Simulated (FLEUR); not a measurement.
# Collinear magnetic orders of Ir/2 ML Ni on Ir(111), fcc site, 3 substrate layers with FLEUR, part 2 of 3

Does Ir/2 ML Ni on Ir(111), fcc site, 3 substrate layers prefer parallel or opposed moments?

FLEUR MaX-R8.1; PBE; all-electron FLAPW film, Dirac cores, scalar-relativistic bands.

So far, largest spin moment in the muffin-tin sphere (μB): step 2 (start 1: ferro ++) 0.724.

### 3. Start 2: antiferro +-

Another pattern of signs weighs the neighbour shells otherwise.

inp.xml

```
<?xml version="1.0" encoding="UTF-8" standalone="no"?>
<fleurInput fleurInputVersion="0.39">
   <comment>
      NiIr2
   </comment>
   <calculationSetup>
      <cutoffs Kmax="3.68" Gmax="11.0" GmaxXC="11.0" numbands="0"/>
      <scfLoop itmax="120" minDistance="0.00002" maxIterBroyd="15" imix="Anderson" alpha="0.03" precondParam="0.0" spinf="2.0" sdNocoIR="T"/>
      <coreElectrons ctail="T" frcor="F" kcrel="0" coretail_lmax="0"/>
      <xcFunctional name="pbe" relativisticCorrections="F"/>
      <magnetism jspins="2"/>
      <soc l_soc="F" theta="0.0" phi="0.0" spav="F"/>
      <expertModes spex="0" secvar="F"/>
      <geometryOptimization l_f="F" forcealpha="1.0" forcemix="BFGS" epsdisp="0.00001" epsforce="0.00001"/>
      <ldaU l_linMix="F" mixParam="0.05" spinf="1.0"/>
   </calculationSetup>
   <cell>
      <bzIntegration valenceElectrons="96.0" mode="hist" fermiSmearingEnergy="0.00036749">
         <kPointListSelection listName="default-1"/>
         <xi:include xmlns:xi="http://www.w3.org/2001/XInclude" href="kpts.xml"> </xi:include>
      </bzIntegration>
      <xi:include xmlns:xi="http://www.w3.org/2001/XInclude" href="sym.xml"> </xi:include>
      <filmLattice scale="1.0" dVac="25.48" dTilda="27.98">
         <bravaisMatrixFilm>
            <row-1>    5.1193957998309152     0.0000001793917010</row-1>
            <row-2>   -2.5596980552698421     4.4335267249784467</row-2>
         </bravaisMatrixFilm>
         <vacuumEnergyParameters vacuum="1" spinUp="-.25" spinDown="-.25"/>
         <vacuumEnergyParameters vacuum="2" spinUp="-.25" spinDown="-.25"/>
      </filmLattice>
   </cell>
   <atomSpecies>
      <species name="Iridium (Ir)" element="Ir" atomicNumber="77">
         <mtSphere radius="2.43" gridPoints="803" logIncrement="0.017"/>
         <atomicCutoffs lmax="6" lnonsphr="6"/>
         <electronConfig flipSpins="F">
            <coreConfig>(1s1/2) (2s1/2) (2p1/2) (2p3/2) (3s1/2) (3p1/2) (3p3/2) (4s1/2) (3d3/2) (3d5/2) (4p1/2) (4p3/2) (5s1/2) (4d3/2) (4d5/2) (4f5/2) (4f7/2)</coreConfig>
            <valenceConfig>(5p1/2) (5p3/2) (6s1/2) (5d3/2) (5d5/2)</valenceConfig>
            <stateOccupation state="(5d3/2)" spinUp="1.400000" spinDown="1.400000"/>
            <stateOccupation state="(5d5/2)" spinUp="2.100000" spinDown="2.100000"/>
         </electronConfig>
         <energyParameters s="6" p="6" d="5" f="5"/>
         <lo type="SCLO" l="1" n="5" eDeriv="0"/>
      </species>
      <species name="Nickel (Ni1.001" element="Ni" atomicNumber="28">
         <mtSphere radius="2.23" gridPoints="737" logIncrement="0.017"/>
         <atomicCutoffs lmax="6" lnonsphr="6"/>
         <electronConfig flipSpins="F">
            <coreConfig>(1s1/2) (2s1/2) (2p1/2) (2p3/2)</coreConfig>
            <valenceConfig>(3s1/2) (3p1/2) (3p3/2) (4s1/2) (3d3/2) (3d5/2)</valenceConfig>
            <stateOccupation state="(3d3/2)" spinUp="1.6" spinDown="1.6"/>
            <stateOccupation state="(3d5/2)" spinUp="2.9005" spinDown="1.8995"/>
         </electronConfig>
         <energyParameters s="4" p="4" d="3" f="4"/>
         <lo type="SCLO" l="0" n="3" eDeriv="0"/>
         <lo type="SCLO" l="1" n="3" eDeriv="0"/>
      </species>
      <species name="Nickel (Ni-1.001" element="Ni" atomicNumber="28">
         <mtSphere radius="2.23" gridPoints="737" logIncrement="0.017"/>
         <atomicCutoffs lmax="6" lnonsphr="6"/>
         <electronConfig flipSpins="F">
            <coreConfig>(1s1/2) (2s1/2) (2p1/2) (2p3/2)</coreConfig>
            <valenceConfig>(3s1/2) (3p1/2) (3p3/2) (4s1/2) (3d3/2) (3d5/2)</valenceConfig>
            <stateOccupation state="(3d3/2)" spinUp="1.6" spinDown="1.6"/>
            <stateOccupation state="(3d5/2)" spinUp="1.8995" spinDown="2.9005"/>
         </electronConfig>
         <energyParameters s="4" p="4" d="3" f="4"/>
         <lo type="SCLO" l="0" n="3" eDeriv="0"/>
         <lo type="SCLO" l="1" n="3" eDeriv="0"/>
      </species>
   </atomSpecies>
   <atomGroups>
      <atomGroup species="Iridium (Ir)">
         <filmPos label="                   1">.0000000000 .0000000000 -9.9103252818</filmPos>
         <force calculate="T" relaxXYZ="TTT"/>
      </atomGroup>
      <atomGroup species="Iridium (Ir)">
         <filmPos label="                   2">-1.000/3.000 1.000/3.000 -5.7303692173</filmPos>
         <force calculate="T" relaxXYZ="TTT"/>
      </atomGroup>
      <atomGroup species="Iridium (Ir)">
         <filmPos label="                   3">1.000/3.000 -1.000/3.000 -1.5504131528</filmPos>
         <force calculate="T" relaxXYZ="TTT"/>
      </atomGroup>
      <atomGroup species="Nickel (Ni1.001">
         <filmPos label="                   4">.0000000000 .0000000000 2.3615074229</filmPos>
         <force calculate="T" relaxXYZ="TTT"/>
      </atomGroup>
      <atomGroup species="Nickel (Ni-1.001">
         <filmPos label="                   5">-1.000/3.000 1.000/3.000 5.9984509829</filmPos>
         <force calculate="T" relaxXYZ="TTT"/>
      </atomGroup>
      <atomGroup species="Iridium (Ir)">
         <filmPos label="                   6">1.000/3.000 -1.000/3.000 9.9103252818</filmPos>
         <force calculate="T" relaxXYZ="TTT"/>
      </atomGroup>
   </atomGroups>
   <output dos="F" band="F" slice="F">
      <bandDOS minEnergy="-.5*Htr" maxEnergy="0.5*Htr" sigma="0.015" storeEVData="T"/>
      <plotting iplot="0" polar="F">
         <plot TwoD="T" vec1="  1.0  0.0  0.0" vec2="  0.0  1.0  0.0" vec3="  0.0  0.0  1.0" zero="  0.0  0.0 -0.5" file="plot"/>
      </plotting>
      <moessbauerParams electricFieldGradient="F" isomerShift="F" coreHyperfine="F" valenceHyperfine="F"/>
   </output>
</fleurInput>
```

crystal.txt

```
NiIr2
&input film=T cartesian=F /
2.70906759090  0.00000009493  0.00000000000
-1.35453387766  2.34612130682  0.00000000000
0.00000000000  0.00000000000  1.00000000000
1.8897261246
1.0 1.0 1.0

6
77 0.00000000000  0.00000000000  -9.91032528178
77 0.66666666667  0.33333333333  -5.73036921730
77 0.33333333333  0.66666666667  -1.55041315282
28 0.00000000000  0.00000000000  2.36150742287 : 1.001
28 0.66666666667  0.33333333333  5.99845098294 : -1.001
77 0.33333333333  0.66666666667  9.91032528178

&kpt div1=12 div2=12 div3=1 gamma=T /
```

Command:

```console
OMP_NUM_THREADS=1 inpgen -f crystal.txt > inpgen.log  # inp.xml is then edited as shown
OMP_NUM_THREADS=1 mpirun -n 8 fleur_MPI > fleur.log
```

Output:

```text
[banner, memory and clock lines left out]
Welcome to FLEUR        (www.flapw.de)
      MaX-Release 8.1          (www.max-centre.eu)

 ========== k-point set info ==========
 Selected k-point list: default-1
 k-point list type: mesh
 0 x 0 x 0
 Number of k points: 24

 ------------Calculation Setup---------------------------
 Number of PE/node        :            8
 Number of OMP-threads    :            1
 k-points in parallel     :            8
 pe's per k-point         :            1
 No of k-point loops      :            3
 Eigenvalue solver        :       lapack
 Number of basis functions:          591
 Approximate size of matrices (H+S) per k-point:         0.010 GB
 Iteration:     1   Distance:      30.90224552 me/bohr^3
 Iteration:     2   Distance:      40.43397922 me/bohr^3
 Iteration:     3   Distance:      39.53350822 me/bohr^3
 Iteration:     4   Distance:      18.75942030 me/bohr^3
 Iteration:     5   Distance:      21.19674030 me/bohr^3
 Iteration:     6   Distance:      20.78075681 me/bohr^3
 Iteration:     7   Distance:      14.00897689 me/bohr^3
 Iteration:     8   Distance:      13.65913818 me/bohr^3
 Iteration:     9   Distance:      12.55712318 me/bohr^3
 Iteration:    10   Distance:       9.54200303 me/bohr^3
[... 88 iterations left out ...]
 Iteration:    99   Distance:       0.00007401 me/bohr^3
 Iteration:   100   Distance:       0.00037316 me/bohr^3
 Iteration:   101   Distance:       0.00012859 me/bohr^3
 Iteration:   102   Distance:       0.00006688 me/bohr^3
 Iteration:   103   Distance:       0.00002664 me/bohr^3
 Iteration:   104   Distance:       0.00002047 me/bohr^3
 Iteration:   105   Distance:       0.00002292 me/bohr^3
 Iteration:   106   Distance:       0.00002574 me/bohr^3
 Iteration:   107   Distance:       0.00002868 me/bohr^3
 Iteration:   108   Distance:       0.00001983 me/bohr^3

 ********************************************************************
 Run finished successfully
 Stop message:
   all done
 ********************************************************************

--- out.xml (last complete iteration) ---
<iteration numberForCurrentRun="  108" overallNumber="  108">
         [... left out ...]
         <bandgap value="0.0055175540" units="eV"/>
         <sumValenceSingleParticleEnergies value="-112.4985150099" units="Htr"/>
         <FermiEnergy value="-0.2042793879" units="Htr"/>
         <valenceDensity>
            <mtCharges spin="1">
               <mtCharge atomType="1" total="6.6040529" s="0.2343746" p="3.1480987" d="3.1883048" f="0.0258916"/>
               <mtCharge atomType="2" total="6.6549203" s="0.2299648" p="3.1895720" d="3.1859305" f="0.0393381"/>
               <mtCharge atomType="3" total="6.6829864" s="0.2369794" p="3.1838112" d="3.2195794" f="0.0336422"/>
               <mtCharge atomType="4" total="8.6045192" s="1.1888822" p="3.1632322" d="4.2396356" f="0.0099873"/>
               <mtCharge atomType="5" total="8.1765952" s="1.1814187" p="3.1627504" d="3.8192457" f="0.0103673"/>
               <mtCharge atomType="6" total="6.4330608" s="0.2381676" p="3.1346005" d="3.0315868" f="0.0223005"/>
            </mtCharges>
            <mtCharges spin="2">
               <mtCharge atomType="1" total="6.5334163" s="0.2334721" p="3.1467895" d="3.1204178" f="0.0254235"/>
               <mtCharge atomType="2" total="6.6130957" s="0.2304233" p="3.1902057" d="3.1433380" f="0.0391235"/>
               <mtCharge atomType="3" total="6.5659888" s="0.2362539" p="3.1835149" d="3.1040020" f="0.0333187"/>
               <mtCharge atomType="4" total="8.2775606" s="1.1846696" p="3.1603741" d="3.9197281" f="0.0100007"/>
               <mtCharge atomType="5" total="8.6850840" s="1.1823649" p="3.1593865" d="4.3300102" f="0.0104920"/>
               <mtCharge atomType="6" total="6.6674177" s="0.2430136" p="3.1312176" d="3.2645355" f="0.0222042"/>
            </mtCharges>
            <spinDependentCharge spin="1" total="47.9117545" interstitial="4.6245191" mtSpheres="43.1561349" vacuum1="0.0630447" vacuum2="0.0680559"/>
            <spinDependentCharge spin="2" total="48.0882459" interstitial="4.6121674" mtSpheres="43.3425632" vacuum1="0.0678797" vacuum2="0.0656356"/>
            <totalCharge value="96.0000004145"/>
         </valenceDensity>
         [... left out ...]
         <magneticMomentsInMTSpheres units="muBohr">
            <globalMagMoment atomType="1" vec="0.00000   0.00000   0.07064"/>
            <localMagMoment atomType="1" vec="0.00000   0.00000   0.07064"/>
            <globalMagMoment atomType="2" vec="0.00000   0.00000   0.04182"/>
            <localMagMoment atomType="2" vec="0.00000   0.00000   0.04182"/>
            <globalMagMoment atomType="3" vec="0.00000   0.00000   0.11700"/>
            <localMagMoment atomType="3" vec="0.00000   0.00000   0.11700"/>
            <globalMagMoment atomType="4" vec="0.00000   0.00000   0.32696"/>
            <localMagMoment atomType="4" vec="0.00000   0.00000   0.32696"/>
            <globalMagMoment atomType="5" vec="0.00000   0.00000  -0.50849"/>
            <localMagMoment atomType="5" vec="0.00000   0.00000  -0.50849"/>
            <globalMagMoment atomType="6" vec="0.00000   0.00000  -0.23435"/>
            <localMagMoment atomType="6" vec="0.00000   0.00000  -0.23435"/>
         </magneticMomentsInMTSpheres>
         [... left out ...]
         <totalEnergy value="   -74474.1621797787" units="Htr">
            <sumOfEigenvalues value="   -45801.7558396139">
               <coreElectrons value="-45689.2573246040"/>
               <valenceElectrons value="-112.4985150099"/>
            </sumOfEigenvalues>
            <densityCoulombPotentialIntegral value="-128319.4981020434"/>
            <densityEffectivePotentialIntegral value="-130312.4122918423"/>
            <chargeDenXCDenIntegral value="-1523.8509360483"/>
            <FockExchangeEnergyValence value="0.0000000000"/>
            <FockExchangeEnergyCore value="0.0000000000"/>
         [... left out ...]
            <atomTypeDependentContributions atomType="4">
[... rest left out ...]
```

It took 2.3 min on 8 MPI ranks of AMD EPYC 9B45 (Zen 5), shared host; peak memory 0.78 GiB.

Spin moment in the muffin-tin sphere by atom:

| atom | spin moment in the muffin-tin sphere (μB) |
| --- | --- |
| Ir1 | 0.071 |
| Ir2 | 0.042 |
| Ir3 | 0.117 |
| Ni4 | 0.327 |
| Ni5 | -0.508 |
| Ir6 | -0.234 |

This step gave:

* free energy: -2026545.1947 eV
* program's band gap on this mesh (in a metal only a level spacing): 0.005518 eV
* magnetization: -0.1765 μB
* final state: ferrimagnetic

It lies 19.2 meV a seeded atom over the first start, and its largest moment is 0.508 μB against 0.724 μB.

### 4. Start 3: no spin polarisation

A spinless run gives the zero against which the gain from the moments is read.

Edit inp.xml of step 3 so:

```diff
@@ -10,3 +10,3 @@
       <xcFunctional name="pbe" relativisticCorrections="F"/>
-      <magnetism jspins="2"/>
+      <magnetism jspins="1"/>
       <soc l_soc="F" theta="0.0" phi="0.0" spav="F"/>
@@ -44,3 +44,3 @@
       </species>
-      <species name="Nickel (Ni1.001" element="Ni" atomicNumber="28">
+      <species name="Nickel (Ni)" element="Ni" atomicNumber="28">
          <mtSphere radius="2.23" gridPoints="737" logIncrement="0.017"/>
@@ -50,17 +50,4 @@
             <valenceConfig>(3s1/2) (3p1/2) (3p3/2) (4s1/2) (3d3/2) (3d5/2)</valenceConfig>
-            <stateOccupation state="(3d3/2)" spinUp="1.6" spinDown="1.6"/>
-            <stateOccupation state="(3d5/2)" spinUp="2.9005" spinDown="1.8995"/>
-         </electronConfig>
-         <energyParameters s="4" p="4" d="3" f="4"/>
-         <lo type="SCLO" l="0" n="3" eDeriv="0"/>
-         <lo type="SCLO" l="1" n="3" eDeriv="0"/>
-      </species>
-      <species name="Nickel (Ni-1.001" element="Ni" atomicNumber="28">
-         <mtSphere radius="2.23" gridPoints="737" logIncrement="0.017"/>
-         <atomicCutoffs lmax="6" lnonsphr="6"/>
-         <electronConfig flipSpins="F">
-            <coreConfig>(1s1/2) (2s1/2) (2p1/2) (2p3/2)</coreConfig>
-            <valenceConfig>(3s1/2) (3p1/2) (3p3/2) (4s1/2) (3d3/2) (3d5/2)</valenceConfig>
-            <stateOccupation state="(3d3/2)" spinUp="1.6" spinDown="1.6"/>
-            <stateOccupation state="(3d5/2)" spinUp="1.8995" spinDown="2.9005"/>
+            <stateOccupation state="(3d3/2)" spinUp="1.600000" spinDown="1.600000"/>
+            <stateOccupation state="(3d5/2)" spinUp="2.400000" spinDown="2.400000"/>
          </electronConfig>
@@ -84,3 +71,3 @@
       </atomGroup>
-      <atomGroup species="Nickel (Ni1.001">
+      <atomGroup species="Nickel (Ni)">
          <filmPos label="                   4">.0000000000 .0000000000 2.3615074229</filmPos>
@@ -88,3 +75,3 @@
       </atomGroup>
-      <atomGroup species="Nickel (Ni-1.001">
+      <atomGroup species="Nickel (Ni)">
          <filmPos label="                   5">-1.000/3.000 1.000/3.000 5.9984509829</filmPos>
```

Edit crystal.txt of step 3 so:

```diff
@@ -12,4 +12,4 @@
 77 0.33333333333  0.66666666667  -1.55041315282
-28 0.00000000000  0.00000000000  2.36150742287 : 1.001
-28 0.66666666667  0.33333333333  5.99845098294 : -1.001
+28 0.00000000000  0.00000000000  2.36150742287
+28 0.66666666667  0.33333333333  5.99845098294
 77 0.33333333333  0.66666666667  9.91032528178
```

Output:

```text
[banner, memory and clock lines left out]
Welcome to FLEUR        (www.flapw.de)
      MaX-Release 8.1          (www.max-centre.eu)

 ========== k-point set info ==========
 Selected k-point list: default-1
 k-point list type: mesh
 0 x 0 x 0
 Number of k points: 24

 [... set-up left out ...]
 Iteration:     1   Distance:      31.81754004 me/bohr^3
 Iteration:     2   Distance:      40.91589943 me/bohr^3
 Iteration:     3   Distance:      38.56848946 me/bohr^3
 Iteration:     4   Distance:      17.92466339 me/bohr^3
 Iteration:     5   Distance:      18.94744266 me/bohr^3
[...]
<FermiEnergy value="-0.2024357276" units="Htr"/>
         [... left out ...]
         <totalEnergy value="   -74474.1612219787" units="Htr">
            <sumOfEigenvalues value="   -45801.4286583607">
               <coreElectrons value="-45689.0785365861"/>
               <valenceElectrons value="-112.3501217746"/>
            </sumOfEigenvalues>
         [... left out ...]
            <freeEnergy value="-74474.1613780889"/>
            <extrapolationTo0K value="-74474.1613000338"/>
         </totalEnergy>
         <densityConvergence units="me/bohr^3">
            <chargeDensity spin="1" distance="0.0000120710"/>
         </densityConvergence>
      </iteration>
```

The job ended after 47 s (8 MPI ranks; peak memory 0.6 GiB).

This step gave:

```
free energy                                                       : -2026545.1706 eV
program's band gap on this mesh (in a metal only a level spacing) : 4.12e-4 eV
final state                                                       : non-magnetic (no spin polarisation)
```

It lies 31.2 meV a seeded atom over the first start.

### 5. Ranking

Free energies are divided by the number of seeded atoms.

Orders:

| start | final state | typed order kept | energy over the lowest (meV a seeded atom) | largest sphere moment (μB) | net moment (μB a primitive cell) | mesh matched | CPU time (s) |
| --- | --- | --- | --- | --- | --- | --- | --- |
| ferro ++ | ferromagnetic | yes | 0 | 0.7243 | 1.615 | yes | 945.3 |
| antiferro +- | ferrimagnetic | yes | 19.19 | 0.5085 | 0.1765 | yes | 1120 |
| no spin polarisation | non-magnetic | - | 31.25 | 0 | 0 | yes | 378.5 |

(Part 2 of 3 ends here.)

[Logs and program files are shortened in this print: banners, set-up blocks, solver, clock and traceback lines can be left out without a mark of their own.]

[Logs are printed without paths, hosts, clocks, repeated set-up lines and the standing remarks that a program may print on its own settings, such as how far it seeks lower states.]

[Hosts, paths, dates, database ids (printed as entryN), source tags and the programs' standing remarks are cut or masked in the printed files.]

[Where a cell is said to come from a database of computed structures, the database is the Materials Project.]
